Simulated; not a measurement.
# Dielectric response of LiCl (001) films

Aim: the electronic and static ε of rocksalt LiCl (001) from films of several thicknesses in a field.

Calculated with an electronic-structure code; plane-wave DFT, PBE, built-in PAW, in the first sound run; inputs show where later runs differ.

This is a report of a sequence of runs, with most program output left out.

### 1. Set-up

The cell holds 6 atoms: 3 Li and 3 Cl. Cell: a = 3.635 Å, b = 3.635 Å, c = 23.140 Å, α = 90.0°, β = 90.0°, γ = 90.0°. It derives from LiCl (rocksalt LiCl). Vacuum lies along c.

### 2. Relaxation, 6 atoms, units 3

The structure is relaxed first, because levels and dipoles at a surface follow the positions of the outer atoms.

Contents of input.yaml:

```yaml
crystal:
  lattice:
    - [3.63452886, 0.0, 0.0]
    - [0.0, 3.63452886, 0.0]
    - [0.0, 0.0, 23.14]
  atoms:
    - { symbol: Li, position: [0.5, 0.5, 0.3889369058] }
    - { symbol: Cl, position: [0.0, 0.0, 0.3889369058] }
    - { symbol: Li, position: [0.0, 0.0, 0.5] }
    - { symbol: Cl, position: [0.5, 0.5, 0.5] }
    - { symbol: Li, position: [0.5, 0.5, 0.6110630942] }
    - { symbol: Cl, position: [0.0, 0.0, 0.6110630942] }
kpoints:
  mp_grid: { grid: [8, 8, 1] }
hamiltonian:
  xc: pbe
scf:
  occupations: { method: fixed }
  convergence: { dr2_threshold: 1.0e-09 }
efield:
  axis: 3
  dipole_correction: true
  ramp_position: 0.97
  ramp_width: 0.06
relax:
  f_tol: 0.003
  max_steps: 100
output:
  write_potential: true
  write_density: true
  volumetric_format: npy
```

The run is started by

```sh
$ dft run input.yaml --threads 8 --pin off --max-ram 12288MiB --backend cpu --events-out ev --progress --plain --runs-dir out
```

Elapsed: 4.8 s, on 8 threads of Arm Neoverse V1, shared host; peak memory 0.67 GiB.

The steps of the relaxation:

| step | energy less that of the first step (eV) | largest force component (eV/Å) |
| --- | --- | --- |
| 1 | 0.0000 | 0.3140 |
| 2 | -0.0463 | 0.1275 |
| 3 | -0.0530 | 0.0127 |
| 4 | -0.0532 | 0.0026 |

The run keeps the 8 symmetry operations that it works with, so distortions that break them were not tested.

The atoms that moved most (Å):

| atom | dx | dy | dz | length |
| --- | --- | --- | --- | --- |
| Li1 | 0.000 | 0.000 | 0.116 | 0.116 |
| Li5 | 0.000 | 0.000 | -0.116 | 0.116 |
| Cl6 | 0.000 | 0.000 | 0.051 | 0.051 |
| Cl2 | 0.000 | 0.000 | -0.051 | 0.051 |

Final coordinates:

```xyz
6
Lattice="3.6345 0.0000 0.0000 0.0000 3.6345 0.0000 0.0000 0.0000 23.1400" Properties=species:S:1:pos:R:3
Li    1.8173    1.8173    9.1162
Cl    0.0000    0.0000    8.9490
Li    0.0000    0.0000   11.5700
Cl    1.8173    1.8173   11.5700
Li    1.8173    1.8173   14.0238
Cl    0.0000    0.0000   14.1910
```

This step gave:

```
gap on the k-mesh             : 5.766 eV
dipole along the normal       : 1.76e-7 e·Å
ionisation energy, upper face : 7.051 eV
electron affinity, upper face : 1.285 eV
```

Running mean over 2.57 Å of the planar mean; the ramp of the sawtooth is left out. Electron's electrostatic potential energy less the highest filled level against z:

| z (Å) | electron's electrostatic potential energy less the highest filled level (eV) |
| --- | --- |
| 3.5 | 7.05 |
| 4.0 | 7.05 |
| 4.5 | 7.05 |
| 5.0 | 7.05 |
| 5.5 | 7.05 |
| 6.0 | 7.03 |
| 6.5 | 6.93 |
| 7.0 | 6.47 |
| 7.5 | 4.82 |
| 8.0 | 2.35 |
| 8.5 | 0.889 |
| 9.0 | 0.512 |
| 9.5 | 0.414 |
| 10.0 | 0.356 |
| 10.5 | 0.268 |
| 11.0 | 0.229 |
| 11.5 | 0.211 |
| 12.0 | 0.220 |
| 12.5 | 0.256 |
| 13.0 | 0.327 |
| 13.5 | 0.406 |
| 14.0 | 0.469 |
| 14.5 | 0.727 |
| 15.0 | 1.78 |
| 15.5 | 4.13 |
| 16.0 | 6.15 |
| 16.5 | 6.87 |
| 17.0 | 7.01 |
| 17.5 | 7.04 |
| 18.0 | 7.05 |
| 18.5 | 7.05 |
| 19.0 | 7.05 |
| 19.5 | 7.05 |
| 20.0 | 7.05 |

The relaxation took 4 steps and lowered the energy by 0.053 eV; the largest force on the free atoms ends at 0.0026 eV/Å.

The gap is 5.77 eV, with the valence edge 7.05 eV and the conduction edge 1.28 eV under the upper vacuum level.

### 3. The relaxed film, single point, 6 atoms, units 3

The film was relaxed beforehand; a single point on the relaxed positions gives its levels and potential.

input.yaml, the sections that differ from step 2:

```yaml
crystal:
  lattice:
    - [3.63452886, 0.0, 0.0]
    - [0.0, 3.63452886, 0.0]
    - [0.0, 0.0, 23.14]
  atoms:
    - { symbol: Li, position: [0.5, 0.5, 0.3939600456] }
    - { symbol: Cl, position: [0.0, 0.0, 0.3867343138] }
    - { symbol: Li, position: [0.0, 0.0, 0.4999999984] }
    - { symbol: Cl, position: [0.5, 0.5, 0.499999996] }
    - { symbol: Li, position: [0.5, 0.5, 0.6060399598] }
    - { symbol: Cl, position: [0.0, 0.0, 0.6132656864] }
output:
  eigenvalues: true
  write_potential: true
  write_density: true
  volumetric_format: npy
# kpoints, hamiltonian, scf, efield: as in step 2
# relax: removed
```

The job ended after 2.2 s (8 threads; peak memory 0.66 GiB).

Numbers from this step:

| Item | Value |
| --- | --- |
| gap on the k-mesh | 5.767 eV |
| dipole along the normal | -2.16e-6 e·Å |

Running mean over 2.57 Å of the planar mean; the ramp of the sawtooth is left out. The electron's electrostatic potential energy less the highest filled level by z:

| z (Å) | electron's electrostatic potential energy less the highest filled level (eV) |
| --- | --- |
| 3.5 | 7.05 |
| 4.0 | 7.05 |
| 4.5 | 7.05 |
| 5.0 | 7.05 |
| 5.5 | 7.05 |
| 6.0 | 7.03 |
| 6.5 | 6.93 |
| 7.0 | 6.47 |
| 7.5 | 4.82 |
| 8.0 | 2.35 |
| 8.5 | 0.889 |
| 9.0 | 0.512 |
| 9.5 | 0.414 |
| 10.0 | 0.356 |
| 10.5 | 0.268 |
| 11.0 | 0.229 |
| 11.5 | 0.210 |
| 12.0 | 0.220 |
| 12.5 | 0.255 |
| 13.0 | 0.326 |
| 13.5 | 0.406 |
| 14.0 | 0.469 |
| 14.5 | 0.727 |
| 15.0 | 1.78 |
| 15.5 | 4.13 |
| 16.0 | 6.15 |
| 16.5 | 6.87 |
| 17.0 | 7.01 |
| 17.5 | 7.04 |
| 18.0 | 7.05 |
| 18.5 | 7.05 |
| 19.0 | 7.05 |
| 19.5 | 7.05 |
| 20.0 | 7.05 |

The gap is 5.77 eV, with the valence edge 7.05 eV and the conduction edge 1.28 eV under the upper vacuum level.

### 4. Single point, 6 atoms, units 3, field 0.1 V/Å

A sawtooth potential applies the field, turning back in the middle of the vacuum. With the dipole correction the typed value is the field outside the slab. The induced dipole is small, so the SCF threshold is tight.

Edit input.yaml of step 3 so:

```diff
@@ -18,3 +18,3 @@
   occupations: { method: fixed }
-  convergence: { dr2_threshold: 1.0e-09 }
+  convergence: { dr2_threshold: 1.0e-10 }
 efield:
@@ -24,4 +24,4 @@
   ramp_width: 0.06
+  amplitude: 0.1
 output:
-  eigenvalues: true
   write_potential: true
```

Elapsed: 1.9 s, on 8 threads; peak memory 0.64 GiB.

Numbers from this step:

```yaml
gap_on_the_k_mesh: 5.590 eV
dipole_along_the_normal: 0.03954 e·Å
```

The dipole is 0.0395 e·Å, and the gap on the mesh 5.590 eV.

### 5. Atoms held, 6 atoms, units 3, field -0.1 V/Å

Edit input.yaml of step 4 so:

```diff
@@ -24,3 +24,3 @@
   ramp_width: 0.06
-  amplitude: 0.1
+  amplitude: -0.1
 output:
```

Elapsed: 2.4 s, on 8 threads; peak memory 0.64 GiB.

The dipole is -0.0395 e·Å, and the gap on the mesh 5.590 eV.

### 6. Response with the atoms held, 6 atoms, units 3

This step: plane-wave DFT, PBE, built-in PAW; response to a field along the normal, atoms held.

The two fields give this film's response with the atoms held: the electronic part.

This step gave:

```
equivalent conductor thickness p/(ε₀AE) : 5.416 Å
distance between the outer atoms        : 5.242 Å
thickness                               : 7.71 Å
```

Local field over the applied field, running mean. From the potentials at -0.1 and 0.1 V/Å; running mean over 2.57 Å, taken twice. The local field over applied field by z:

z (Å), local field over applied field and a bar from the least value:
```
     4.05      0.999 ##############################
     4.48      0.997 ##############################
     4.92      0.993 ##############################
     5.21      0.986 #############################
     5.64      0.968 #############################
     6.07      0.933 ###########################
     6.51      0.876 ########################
     6.94      0.798 #####################
     7.23      0.737 ##################
     7.67      0.637 ##############
     8.10      0.539 #########
     8.53      0.455 ######
     8.97      0.393 ###
     9.40      0.355 #
     9.69      0.341 
    10.12      0.333 
    10.56      0.334 
    10.99      0.337 
    11.43      0.339 
    11.71      0.339 
    12.15      0.337 
    12.58      0.334 
    13.02      0.333 
    13.45      0.341 
    13.74      0.355 #
    14.17      0.393 ###
    14.61      0.455 ######
    15.04      0.539 #########
    15.47      0.637 ##############
    15.91      0.737 ##################
    16.20      0.798 #####################
    16.63      0.876 ########################
    17.07      0.933 ###########################
    17.50      0.968 #############################
    17.93      0.986 #############################
    18.22      0.993 ##############################
    18.66      0.997 ##############################
    19.09      0.999 ##############################
```

Electrons, planar mean, per unit field. Table of induced electron density by z:

z (Å), induced electron density (e/Å³ per V/Å) and a bar from the least value:
```
     4.05    0.00000 ###############
     4.48    0.00000 ###############
     4.92    0.00001 ###############
     5.21    0.00002 ###############
     5.64    0.00005 ###############
     6.07    0.00013 ################
     6.51    0.00035 #################
     6.94    0.00084 ###################
     7.23    0.00144 #####################
     7.67    0.00275 ###########################
     8.10    0.00345 ##############################
     8.53    0.00157 ######################
     8.97    0.00005 ###############
     9.40   -0.00134 #########
     9.69   -0.00200 ######
    10.12   -0.00093 ###########
    10.56    0.00121 ####################
    10.99    0.00157 ######################
    11.43    0.00072 ##################
    11.71   -0.00073 ############
    12.15   -0.00157 ########
    12.58   -0.00121 ##########
    13.02    0.00093 ###################
    13.45    0.00200 ########################
    13.74    0.00134 #####################
    14.17   -0.00005 ###############
    14.61   -0.00157 ########
    15.04   -0.00345 
    15.47   -0.00275 ###
    15.91   -0.00144 #########
    16.20   -0.00084 ###########
    16.63   -0.00035 #############
    17.07   -0.00013 ##############
    17.50   -0.00005 ###############
    17.93   -0.00002 ###############
    18.22   -0.00001 ###############
    18.66    0.00000 ###############
    19.09    0.00000 ###############
```

By hand: between -0.1 and 0.1 V/Å the dipole changes by 0.07908 e·Å, a slope of 0.3954 e·Å²/V. A perfect conductor of thickness t has p = ε₀AEt, so t = 180.95 × 0.3954 / 13.210 = 5.42 Å (e/ε₀ = 180.95 V·Å, A in Å²).

The induced dipole is that of a conductor 5.42 Å thick.

### 7. Relaxing in the field, 6 atoms, field 0.05 V/Å

This step: plane-wave DFT, PBE, built-in PAW.

Now the atoms may follow the field. A weak field makes forces of meV/Å to tens of meV/Å, so the force tolerance is set well below the usual one.

Edit input.yaml of step 5 so:

```diff
@@ -24,3 +24,6 @@
   ramp_width: 0.06
-  amplitude: -0.1
+  amplitude: 0.05
+relax:
+  f_tol: 0.0006
+  max_steps: 70
 output:
```

The job ended after 5.6 s (8 threads; peak memory 0.65 GiB; 37 s of CPU time).

The steps of the relaxation:

| step | energy less that of the first step (eV) | largest force component (eV/Å) |
| --- | --- | --- |
| 1 | 0.0000 | 0.0208 |
| 2 | -0.0001 | 0.0160 |
| 3 | -0.0002 | 0.0025 |
| 4 | -0.0002 | 0.0014 |
| 5 | -0.0002 | 0.0002 |

Forces are held to the 8 operations that the run works with; a distortion that breaks them can't arise in this run.

The relaxed structure:

```xyz
6
Lattice="3.6345 0.0000 0.0000 0.0000 3.6345 0.0000 0.0000 0.0000 23.1400" Properties=species:S:1:pos:R:3
Li    1.8173    1.8173    9.1210
Cl    0.0000    0.0000    8.9459
Li    0.0000    0.0000   11.5750
Cl    1.8173    1.8173   11.5685
Li    1.8173    1.8173   14.0247
Cl    0.0000    0.0000   14.1850
```

This step gave:

```
gap on the k-mesh       : 5.759 eV
dipole along the normal : 0.02780 e·Å
```

The relaxation took 5 steps and lowered the energy by 2.1e-4 eV; the largest force on the free atoms ends at 1.8e-4 eV/Å.

The dipole is 0.0278 e·Å, and the gap on the mesh 5.759 eV.

### 8. Relaxing in the field, 6 atoms, field -0.05 V/Å

The opposite sign, again from the field-free geometry; the difference of the two cancels what relaxes without a field.

Edit input.yaml of step 7 so:

```diff
@@ -24,3 +24,3 @@
   ramp_width: 0.06
-  amplitude: 0.05
+  amplitude: -0.05
 relax:
```

Wall time 5.2 s (8 threads); peak memory 0.65 GiB.

The steps of the relaxation:

| step | energy less that of the first step (eV) | largest force component (eV/Å) |
| --- | --- | --- |
| 1 | 0.0000 | 0.0208 |
| 2 | -0.0001 | 0.0160 |
| 3 | -0.0002 | 0.0025 |
| 4 | -0.0002 | 0.0014 |
| 5 | -0.0002 | 0.0002 |

Forces are held to the 8 operations that the run works with; a distortion that breaks them can't arise in this run.

The relaxed structure:

```xyz
6
Lattice="3.6345 0.0000 0.0000 0.0000 3.6345 0.0000 0.0000 0.0000 23.1400" Properties=species:S:1:pos:R:3
Li    1.8173    1.8173    9.1153
Cl    0.0000    0.0000    8.9550
Li    0.0000    0.0000   11.5650
Cl    1.8173    1.8173   11.5715
Li    1.8173    1.8173   14.0190
Cl    0.0000    0.0000   14.1941
```

The relaxation took 5 steps and lowered the energy by 2.1e-4 eV; the largest force on the free atoms ends at 1.8e-4 eV/Å.

The dipole is -0.0278 e·Å, and the gap on the mesh 5.759 eV.

### 9. Response with the atoms relaxed, 6 atoms, units 3

This step: plane-wave DFT, PBE, built-in PAW; response to a field along the normal, atoms relaxed.

The two relaxed runs give the static response.

Numbers from this step:

- equivalent conductor thickness p/(ε₀AE): 7.616 Å
- distance between the outer atoms: 5.239 Å

Local field over the applied field, running mean. From the potentials at -0.05 and 0.05 V/Å; running mean over 2.57 Å, taken twice. Local field over applied field against z:

z (Å), local field over applied field and a bar from the least value:
```
     4.05      0.999 ##############################
     4.48      0.997 ##############################
     4.92      0.990 ##############################
     5.21      0.978 #############################
     5.64      0.927 ############################
     6.07      0.828 ##########################
     6.51      0.751 ########################
     6.94      0.690 ######################
     7.23      0.636 #####################
     7.67      0.516 ##################
     8.10      0.413 ###############
     8.53      0.400 ##############
     8.97      0.348 #############
     9.40      0.206 #########
     9.69      0.107 #######
    10.12      0.045 #####
    10.56      0.017 #####
    10.99     -0.060 ###
    11.43     -0.160 
    11.71     -0.160 
    12.15     -0.060 ###
    12.58      0.017 #####
    13.02      0.045 #####
    13.45      0.107 #######
    13.74      0.206 #########
    14.17      0.348 #############
    14.61      0.400 ##############
    15.04      0.413 ###############
    15.47      0.516 ##################
    15.91      0.636 #####################
    16.20      0.690 ######################
    16.63      0.751 ########################
    17.07      0.828 ##########################
    17.50      0.927 ############################
    17.93      0.978 #############################
    18.22      0.990 ##############################
    18.66      0.997 ##############################
    19.09      0.999 ##############################
```

The induced dipole is that of a conductor 7.62 Å thick.

### 10. Relaxing the film, 10 atoms, units 5

This step: plane-wave DFT, PBE, built-in PAW.

System of this step: LiCl (001), 5 units. The cell holds 10 atoms: 5 Li and 5 Cl. Its edges and angles: a = 3.635 Å, b = 3.635 Å, c = 28.280 Å, α = 90.0°, β = 90.0°, γ = 90.0°. It derives from LiCl (rocksalt LiCl). Vacuum lies along c.

The next thickness, treated alike, so that differences show the interior and the faces cancel.

Contents of input.yaml:

```yaml
crystal:
  lattice:
    - [3.63452886, 0.0, 0.0]
    - [0.0, 3.63452886, 0.0]
    - [0.0, 0.0, 28.28]
  atoms:
    - { symbol: Li, position: [0.5, 0.5, 0.3182461103] }
    - { symbol: Cl, position: [0.0, 0.0, 0.3182461103] }
    - { symbol: Li, position: [0.0, 0.0, 0.4091230552] }
    - { symbol: Cl, position: [0.5, 0.5, 0.4091230552] }
    - { symbol: Li, position: [0.5, 0.5, 0.5] }
    - { symbol: Cl, position: [0.0, 0.0, 0.5] }
    - { symbol: Li, position: [0.0, 0.0, 0.5908769448] }
    - { symbol: Cl, position: [0.5, 0.5, 0.5908769448] }
    - { symbol: Li, position: [0.5, 0.5, 0.6817538897] }
    - { symbol: Cl, position: [0.0, 0.0, 0.6817538897] }
kpoints:
  mp_grid: { grid: [8, 8, 1] }
hamiltonian:
  xc: pbe
scf:
  occupations: { method: fixed }
  convergence: { dr2_threshold: 1.0e-09 }
efield:
  axis: 3
  dipole_correction: true
  ramp_position: 0.97
  ramp_width: 0.06
relax:
  f_tol: 0.003
  max_steps: 100
output:
  write_potential: true
  write_density: true
  volumetric_format: npy
```

It took 12 s on 8 threads; peak memory 0.86 GiB; 86 s of CPU time.

Relaxation path:

| step | energy less that of the first step (eV) | largest force component (eV/Å) |
| --- | --- | --- |
| 1 | 0.0000 | 0.3153 |
| 2 | -0.0362 | 0.2184 |
| 3 | -0.0599 | 0.0372 |
| 4 | -0.0611 | 0.0234 |
| 5 | -0.0615 | 0.0019 |

Forces are held to the 8 operations that the run works with; a distortion that breaks them can't arise in this run.

The atoms that moved most (Å):

| atom | dx | dy | dz | length |
| --- | --- | --- | --- | --- |
| Li1 | 0.000 | 0.000 | 0.123 | 0.123 |
| Li9 | 0.000 | 0.000 | -0.123 | 0.123 |
| Li7 | 0.000 | 0.000 | 0.068 | 0.068 |
| Li3 | 0.000 | 0.000 | -0.068 | 0.068 |
| Cl2 | 0.000 | 0.000 | -0.066 | 0.066 |
| Cl10 | 0.000 | 0.000 | 0.066 | 0.066 |

The relaxation took 5 steps and lowered the energy by 0.061 eV; the largest force on the free atoms ends at 0.0019 eV/Å.

The gap is 5.88 eV, with the valence edge 7.10 eV and the conduction edge 1.22 eV under the upper vacuum level.

### 11. Single point on the relaxed film, 10 atoms, units 5

input.yaml, the sections that differ from step 10:

```yaml
crystal:
  lattice:
    - [3.63452886, 0.0, 0.0]
    - [0.0, 3.63452886, 0.0]
    - [0.0, 0.0, 28.28]
  atoms:
    - { symbol: Li, position: [0.5, 0.5, 0.3226033632] }
    - { symbol: Cl, position: [0.0, 0.0, 0.3159246639] }
    - { symbol: Li, position: [0.0, 0.0, 0.4067221131] }
    - { symbol: Cl, position: [0.5, 0.5, 0.4090657448] }
    - { symbol: Li, position: [0.5, 0.5, 0.5] }
    - { symbol: Cl, position: [0.0, 0.0, 0.4999999977] }
    - { symbol: Li, position: [0.0, 0.0, 0.5932778886] }
    - { symbol: Cl, position: [0.5, 0.5, 0.590934255] }
    - { symbol: Li, position: [0.5, 0.5, 0.6773966377] }
    - { symbol: Cl, position: [0.0, 0.0, 0.684075336] }
output:
  eigenvalues: true
  write_potential: true
  write_density: true
  volumetric_format: npy
  elf: true
# kpoints, hamiltonian, scf, efield: as in step 10
# relax: removed
```

Run time: 4.1 s. Hardware: 8 threads; peak memory 0.88 GiB.

The gap is 5.87 eV, with the valence edge 7.10 eV and the conduction edge 1.22 eV under the upper vacuum level.

### 12. Atoms held, 10 atoms, units 5, field 0.1 V/Å

Edit input.yaml of step 11 so:

```diff
@@ -22,3 +22,3 @@
   occupations: { method: fixed }
-  convergence: { dr2_threshold: 1.0e-09 }
+  convergence: { dr2_threshold: 1.0e-10 }
 efield:
@@ -28,4 +28,4 @@
   ramp_width: 0.06
+  amplitude: 0.1
 output:
-  eigenvalues: true
   write_potential: true
@@ -33,2 +33 @@
   volumetric_format: npy
-  elf: true
```

Elapsed: 4.5 s, on 8 threads; peak memory 0.86 GiB; 33 s of CPU time.

The dipole is 0.0644 e·Å, and the gap on the mesh 5.477 eV.

### 13. Atoms held, 10 atoms, units 5, field -0.1 V/Å

Edit input.yaml of step 12 so:

```diff
@@ -28,3 +28,3 @@
   ramp_width: 0.06
-  amplitude: 0.1
+  amplitude: -0.1
 output:
```

It took 4.4 s on 8 threads; peak memory 0.86 GiB.

The dipole is -0.0644 e·Å, and the gap on the mesh 5.477 eV.

(Continued in part 2 of 3.)

[Logs are printed without paths, hosts, clocks, repeated set-up lines and the standing remarks that a program may print on its own settings, such as how far it seeks lower states.]

[Hosts, paths, dates, database ids (printed as entryN), source tags and the programs' standing remarks are cut or masked in the printed files.]

[Maps of the electrostatic potential energy from the program leave out the sawtooth potential of an applied field or a dipole correction, so their vacuum need not be flat; planar profiles and work functions include it.]
